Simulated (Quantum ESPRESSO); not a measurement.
# Thickness dependence of 1T-SnSe2, part 2 of 7

Wanted: polarisability and band edges of 1T-SnSe2, layer by layer.

Quantum ESPRESSO 7.5; plane-wave DFT, PBE, GBRV ultrasoft pseudopotentials.

So far. Step 2 (Variable-cell relaxation, 1 layer):  The last row is no step: it is a fresh SCF in the final cell with a new plane-wave basis, +12 meV from the row before, a sign that the cell is biased by the basis (Pulay stress).

**3. Ground state, 1 layer: no field**

The zero-field run is the reference. tefield and dipfield are on already, so that all runs share k-points and boundary.

Level of this step: plane-wave DFT, PBE, GBRV ultrasoft pseudopotentials (Quantum ESPRESSO 7.5).

File n1.f0.in:

```
&control
  prefix = 'n1.f0'
  outdir = './out'
  pseudo_dir = './pseudo'
  calculation = 'scf'
  tprnfor = .true.
  tefield = .true.
  dipfield = .true.
/
&system
  ibrav = 0
  nat = 3
  ntyp = 2
  ecutwfc = 40
  ecutrho = 200
  occupations = 'smearing'
  smearing = 'fd'
  degauss = 0.004
  edir = 3
  emaxpos = 0.97
  eopreg = 0.04
  eamp = 0.0
  nbnd = 17
/
&electrons
  conv_thr = 1e-09
  mixing_beta = 0.4
  electron_maxstep = 120
  mixing_mode = 'plain'
/
ATOMIC_SPECIES
  Se  78.9710  se_pbe_v1.uspp.F.UPF
  Sn  118.7100  sn_pbe_v1.4.uspp.F.UPF
CELL_PARAMETERS angstrom
  3.80745224700000 0.00000000000000 0.00000000000000
  -1.90372612400000 3.29735037000000 0.00000000000000
  0.00000000000000 0.00000000000000 19.11048904300000
ATOMIC_POSITIONS crystal
  Se  0.666666666700 0.333333333300 0.415997193400
  Sn  0.000000000000 0.000000000000 0.500000000000
  Se  0.333333333300 0.666666666700 0.584002806600
K_POINTS automatic
  6 6 1 0 0 0
```

On the command line:

```console
$ OMP_NUM_THREADS=1 mpirun -n 4 pw.x -nk 2 -in n1.f0.in > n1.f0.out
```

The program printed:

```text
[banner, memory and clock lines left out]
Program PWSCF v.7.5 starts
[citation notice left out]

[...]
bravais-lattice index     =            0
     lattice parameter (alat)  =       7.1950  a.u.
     unit-cell volume          =    1619.0787 (a.u.)^3
     number of atoms/cell      =            3
     number of atomic types    =            2
     number of electrons       =        26.00
     number of Kohn-Sham states=           17
     kinetic-energy cutoff     =      40.0000  Ry
     charge density cutoff     =     200.0000  Ry
     scf convergence threshold =      1.0E-09
     mixing beta               =       0.4000
     number of iterations used =            8  plain     mixing
     Exchange-correlation=  SLA  PW   PBX  PBC
                           (   1   4   3   4   0   0   0)

[...]
PseudoPot. # 1 for Se read from file:
     ./pseudo/se_pbe_v1.uspp.F.UPF
     Pseudo is Ultrasoft + core correction, Zval =  6.0
     Generated by new atomic code, or converted to UPF format
     Using radial grid of  877 points,  6 beta functions with:
                l(1) =   0
                l(2) =   0
                l(3) =   1
                l(4) =   1
                l(5) =   2
                l(6) =   2
     Q(r) pseudized with  8 coefficients,  rinner =    1.300   1.300   1.300
                                                       1.300   1.300

     PseudoPot. # 2 for Sn read from file:
     ./pseudo/sn_pbe_v1.4.uspp.F.UPF
     Pseudo is Ultrasoft + core correction, Zval = 14.0
     Generated by new atomic code, or converted to UPF format
     Using radial grid of  891 points,  6 beta functions with:
                l(1) =   0
                l(2) =   0
                l(3) =   1
                l(4) =   1
                l(5) =   2
                l(6) =   2
     Q(r) pseudized with  8 coefficients,  rinner =    1.350   1.350   1.350
                                                       1.350   1.350

     atomic species   valence    mass     pseudopotential
     Se                6.00    78.97100     Se( 1.00)
     Sn               14.00   118.71000     Sn( 1.00)

     No symmetry found

[...]
number of k points=    20  Fermi-Dirac smearing, width (Ry)=  0.0040
[...]
Dense  grid:    77263 G-vectors     FFT dimensions: (  36,  36, 180)

     Smooth grid:    55423 G-vectors     FFT dimensions: (  30,  30, 150)

     Initial potential from superposition of free atoms

     starting charge      24.9998, renormalised to      26.0000

     negative rho (up, down):  2.364E-04 0.000E+00

     Adding external electric field

     Computed dipole along edir(3) :
        Dipole                0.0000 Ry au,          0.0000 Debye
        Dipole field          0.0000 Ry au,

        Potential amp.       -0.0000 Ry
        Total length         34.6690 bohr

     Starting wfcs are   17 randomized atomic wfcs

     per-process dynamical memory:    39.4 Mb

     Self-consistent Calculation

     iteration #  1     ecut=    40.00 Ry     beta= 0.40
     Davidson diagonalization with overlap
     ethr =  1.00E-02,  avg # of iterations =  3.0

     negative rho (up, down):  1.198E-04 0.000E+00

     Adding external electric field

     Computed dipole along edir(3) :
        Dipole                0.0006 Ry au,          0.0015 Debye
        Dipole field          0.0000 Ry au,

        Potential amp.       -0.0003 Ry
        Total length         34.6690 bohr

     total energy              =    -246.42799594 Ry
     estimated scf accuracy    <       0.46763560 Ry

     iteration #  2     ecut=    40.00 Ry     beta= 0.40
[...]
negative rho (up, down):  1.880E-04 0.000E+00

[...]
Dipole               -0.0006 Ry au,         -0.0016 Debye
[...]
total energy              =    -246.50112422 Ry
     estimated scf accuracy    <       0.07488433 Ry

     iteration #  3     ecut=    40.00 Ry     beta= 0.40
[...]
negative rho (up, down):  2.562E-04 0.000E+00

[...]
Dipole                0.0027 Ry au,          0.0068 Debye
[...]
total energy              =    -246.51410605 Ry
     estimated scf accuracy    <       0.00788113 Ry

     iteration #  4     ecut=    40.00 Ry     beta= 0.40
[...]
negative rho (up, down):  3.267E-04 0.000E+00

[...]
Dipole               -0.0171 Ry au,         -0.0434 Debye
[...]
total energy              =    -246.51476451 Ry
     estimated scf accuracy    <       0.00165900 Ry

     iteration #  5     ecut=    40.00 Ry     beta= 0.40
[...]
negative rho (up, down):  3.388E-04 0.000E+00

[...]
Dipole                0.0029 Ry au,          0.0075 Debye
[...]
total energy              =    -246.51482726 Ry
     estimated scf accuracy    <       0.00100090 Ry

     iteration #  6     ecut=    40.00 Ry     beta= 0.40
[...]
negative rho (up, down):  3.567E-04 0.000E+00

[...]
Dipole                0.0005 Ry au,          0.0012 Debye
[...]
total energy              =    -246.51488966 Ry
     estimated scf accuracy    <       0.00010554 Ry

[...]
iteration #  9     ecut=    40.00 Ry     beta= 0.40
[...]
negative rho (up, down):  3.618E-04 0.000E+00

[...]
Dipole               -0.0000 Ry au,         -0.0001 Debye
[...]
total energy              =    -246.51494522 Ry
     estimated scf accuracy    <       0.00000099 Ry

     iteration # 10     ecut=    40.00 Ry     beta= 0.40
[...]
negative rho (up, down):  3.629E-04 0.000E+00

[...]
Dipole                0.0000 Ry au,          0.0000 Debye
[...]
total energy              =    -246.51494587 Ry
     estimated scf accuracy    <       0.00000016 Ry

     iteration # 11     ecut=    40.00 Ry     beta= 0.40
[...]
negative rho (up, down):  3.635E-04 0.000E+00

[...]
Dipole                0.0000 Ry au,          0.0000 Debye
[...]
total energy              =    -246.51494596 Ry
     estimated scf accuracy    <       0.00000001 Ry

     iteration # 12     ecut=    40.00 Ry     beta= 0.40
[...]
negative rho (up, down):  3.643E-04 0.000E+00

[...]
Dipole               -0.0000 Ry au,         -0.0000 Debye
[...]
End of self-consistent calculation

          k = 0.0000 0.0000 0.0000 (  6895 PWs)   bands (ev):

   -23.0912 -23.0912 -23.0520 -23.0413 -23.0413 -15.4705 -14.1539  -7.6202
    -3.1455  -2.3412  -2.3412  -1.9548  -1.9548  -0.2742   1.2587   2.7505
     2.7505

          k = 0.0000 0.1925 0.0000 (  6931 PWs)   bands (ev):

   -23.1011 -23.0807 -23.0497 -23.0436 -23.0411 -15.2059 -13.9715  -7.6957
    -4.0743  -3.1960  -3.0076  -2.9203  -1.9022   0.3681   1.9768   3.0648
     3.2871

[...]
the Fermi energy is    -1.5014 ev

!    total energy              =    -246.51494598 Ry
     estimated scf accuracy    <          5.5E-10 Ry
     smearing contrib. (-TS)   =      -0.00001552 Ry
     internal energy E=F+TS    =    -246.51493046 Ry

     The total energy is F=E-TS. E is the sum of the following terms:
     one-electron contribution =    -753.04375520 Ry
     hartree contribution      =     383.49228873 Ry
     xc contribution           =    -102.45372826 Ry
     ewald contribution        =     225.49026427 Ry
     electric field correction =       0.00000000 Ry

     convergence has been achieved in  12 iterations

     negative rho (up, down):  3.643E-04 0.000E+00

     Forces acting on atoms (cartesian axes, Ry/au):

     atom    1 type  1   force =    -0.00000011    0.00000283   -0.00336584
     atom    2 type  2   force =     0.00000009   -0.00000565   -0.00000802
     atom    3 type  1   force =     0.00000002    0.00000282    0.00337386

     Total force =     0.004766     Total SCF correction =     0.000023

[...]
```

Elapsed: 17 s, on 4 MPI ranks of Arm Neoverse V2, shared host; peak memory 0.51 GiB; 66 s of CPU time.

Read from the output:

| Property | Result |
| --- | --- |
| free energy | -3354.0067 eV |
| energy at zero smearing | -3354.0066 eV |
| Fermi energy | -1.501 eV |
| dipole along the normal | 0 e·Å |
| valence top, on the run's zero | -1.902 eV |
| conduction bottom, on the run's zero | -1.146 eV |
| gap by band count | 0.7565 eV |

The run needed 12 iterations to bring the estimated error under 1e-09 Ry; the largest force on any atom, held or free, is 0.09 eV/Å.

**4. Electrostatic potential, 1 layer**

plot_num = 11 writes the bare and Hartree potential. It leaves out exchange and correlation, which fade slowly, so it flattens close to the surface.

File n1.f0.pot.in:

```
&inputpp
  prefix = 'n1.f0'
  outdir = './out'
  filplot = 'n1.f0.pot.dat'
  plot_num = 11
/
```

On the command line:

```console
$ OMP_NUM_THREADS=1 mpirun -n 4 pp.x -in n1.f0.pot.in > n1.f0.pot.out
```

The program printed:

```text
[banner, memory and clock lines left out]
Program POST-PROC v.7.5 starts

          URL

     ./out/n1.f0.save/

     IMPORTANT: XC functional enforced from input :
     Exchange-correlation= PBE
                           (   1   4   3   4   0   0   0)
     Any further DFT definition will be discarded
     Please, verify this is what you really want

     negative rho (up, down):  3.643E-04 0.000E+00

     Adding external electric field

     Computed dipole along edir(3) :
        Dipole               -0.0000 Ry au,         -0.0000 Debye
        Dipole field         -0.0000 Ry au,

        Potential amp.        0.0000 Ry
        Total length         34.6690 bohr

     Calling punch_plot, plot_num =  11

     Adding external electric field

     Computed dipole along edir(3) :
        Dipole               -0.0000 Ry au,         -0.0000 Debye
        Dipole field         -0.0000 Ry au,

        Potential amp.        0.0000 Ry
        Total length         34.6690 bohr

     Writing data to file  n1.f0.pot.dat
     Message from routine chdens:
     namelist plot not found or invalid, exiting
```

Run time: 1 s. Hardware: 4 MPI ranks; peak memory 0.09 GiB; 3.7 s of CPU time.

Numbers from this step:

| Quantity | Value |
| --- | --- |
| slope of the potential above | 2.69e-5 eV/Å |
| upper vacuum line continued to the top atoms, over the valence top | 5.926 eV |
| slope of the potential below | -2.53e-5 eV/Å |
| lower vacuum line continued to the bottom atoms, over the valence top | 5.926 eV |
| vacuum level at the upper face over the valence top of the mesh | 5.926 eV |
| vacuum level at the lower face over the valence top of the mesh | 5.926 eV |

Electrostatic potential energy of an electron, with the sawtooth; zero at the highest filled level of the SCF mesh. The potential energy, planar mean by z:

| z (Å) | potential energy, planar mean (eV) |
| --- | --- |
| 0.0 | 5.93 |
| 0.5 | 5.93 |
| 1.0 | 5.93 |
| 1.5 | 5.93 |
| 2.0 | 5.93 |
| 2.5 | 5.93 |
| 3.0 | 5.93 |
| 3.5 | 5.93 |
| 4.0 | 5.93 |
| 4.5 | 5.92 |
| 5.0 | 5.92 |
| 5.5 | 5.90 |
| 6.0 | 5.80 |
| 6.5 | 5.36 |
| 7.0 | 3.45 |
| 7.5 | -4.18 |
| 8.0 | -10.7 |
| 8.5 | -5.05 |
| 9.0 | -6.44 |
| 9.5 | -11.2 |
| 10.0 | -7.82 |
| 10.5 | -4.06 |
| 11.0 | -10.1 |
| 11.5 | -6.50 |
| 12.0 | 2.52 |
| 12.5 | 5.14 |
| 13.0 | 5.75 |
| 13.5 | 5.89 |
| 14.0 | 5.92 |
| 14.5 | 5.92 |
| 15.0 | 5.93 |
| 15.5 | 5.93 |
| 16.0 | 5.93 |
| 16.5 | 5.93 |
| 17.0 | 5.93 |
| 17.5 | 5.93 |
| 18.0 | 5.93 |
| 18.5 | 5.93 |
| 19.0 | 5.93 |

**5. SCF with pw.x, 1 layer: field 0.1 V/Å**

eamp is the field in Hartree atomic units (1 a.u. = 51.42 V/Å). With dipfield on, it is the field in the vacuum beside an isolated sheet. The run starts from the density of the one before.

n1.f1.in is the input of step 3 with these lines changed:

```diff
@@ -1,3 +1,3 @@
 &control
-  prefix = 'n1.f0'
+  prefix = 'n1.f1'
   outdir = './out'
@@ -21,3 +21,3 @@
   eopreg = 0.04
-  eamp = 0.0
+  eamp = 0.00194469
   nbnd = 17
@@ -29,2 +29,3 @@
   mixing_mode = 'plain'
+  startingpot = 'file'
 /
```

On the command line:

```console
$ cp -r out/n1.f0.save out/n1.f1.save
$ OMP_NUM_THREADS=1 mpirun -n 4 pw.x -nk 2 -in n1.f1.in > n1.f1.out
```

The program printed:

```text
[banner, memory and clock lines left out]
Program PWSCF v.7.5 starts
[...]
number of electrons       =        26.00
     number of Kohn-Sham states=           17
     kinetic-energy cutoff     =      40.0000  Ry
     charge density cutoff     =     200.0000  Ry
[...]
number of k points=    20  Fermi-Dirac smearing, width (Ry)=  0.0040
[...]
Dense  grid:    77263 G-vectors     FFT dimensions: (  36,  36, 180)
[...]
The initial density is read from file :
[...]
negative rho (up, down):  3.643E-04 0.000E+00
[...]
Starting wfcs are   17 randomized atomic wfcs
[...]
negative rho (up, down):  3.638E-04 0.000E+00
[...]
estimated scf accuracy    <       0.00979153 Ry
[...]
negative rho (up, down):  3.636E-04 0.000E+00
[...]
estimated scf accuracy    <       0.08102115 Ry
[...]
negative rho (up, down):  3.635E-04 0.000E+00
[...]
estimated scf accuracy    <       0.00002008 Ry
[...]
negative rho (up, down):  3.638E-04 0.000E+00
[...]
estimated scf accuracy    <       0.00000822 Ry
[...]
negative rho (up, down):  3.640E-04 0.000E+00
[...]
estimated scf accuracy    <       0.00000029 Ry
[...]
negative rho (up, down):  3.641E-04 0.000E+00
[...]
estimated scf accuracy    <       0.00000003 Ry
[...]
negative rho (up, down):  3.641E-04 0.000E+00
[...]
estimated scf accuracy    <          7.3E-09 Ry
[...]
negative rho (up, down):  3.641E-04 0.000E+00
[...]
estimated scf accuracy    <          1.4E-09 Ry
[...]
negative rho (up, down):  3.641E-04 0.000E+00
[...]
Computed dipole along edir(3) :
        Dipole                0.0698 Ry au,          0.1773 Debye
        Dipole field          0.0005 Ry au,
        E field amplitude [Ha a.u.]:  1.9447E-03
        Potential amp.        0.0973 Ry
        Total length         34.6690 bohr
[...]
the Fermi energy is    -1.4880 ev
!    total energy              =    -246.51508175 Ry
     estimated scf accuracy    <          2.6E-10 Ry
     smearing contrib. (-TS)   =      -0.00001553 Ry
     internal energy E=F+TS    =    -246.51506622 Ry
[...]
one-electron contribution =    -753.04301153 Ry
     hartree contribution      =     383.49163108 Ry
     xc contribution           =    -102.45371648 Ry
     ewald contribution        =     225.49026427 Ry
     electric field correction =      -0.00023355 Ry
     convergence has been achieved in   9 iterations
     negative rho (up, down):  3.641E-04 0.000E+00
[...]
Total force =     0.004964     Total SCF correction =     0.000107
[...]
```

Wall time 17 s (4 MPI ranks); peak memory 0.5 GiB; 66 s of CPU time.

Read from the output:

| Item | Value |
| --- | --- |
| free energy | -3354.0086 eV |
| energy at zero smearing | -3354.0084 eV |
| Fermi energy | -1.488 eV |
| dipole along the normal | 0.03691 e·Å |
| valence top, on the run's zero | -1.889 eV |
| conduction bottom, on the run's zero | -1.132 eV |
| gap by band count | 0.7564 eV |

(Continued in part 3 of 7.)

[Logs are printed without paths, hosts, clocks, repeated set-up lines and the standing remarks that a program may print on its own settings, such as how far it seeks lower states.]

[Hosts, paths, dates, database ids (printed as entryN), source tags and the programs' standing remarks are cut or masked in the printed files.]

[Maps of the electrostatic potential energy from the unnamed code leave out the sawtooth potential of an applied field or a dipole correction, so their vacuum need not be flat; planar profiles and work functions include it.]
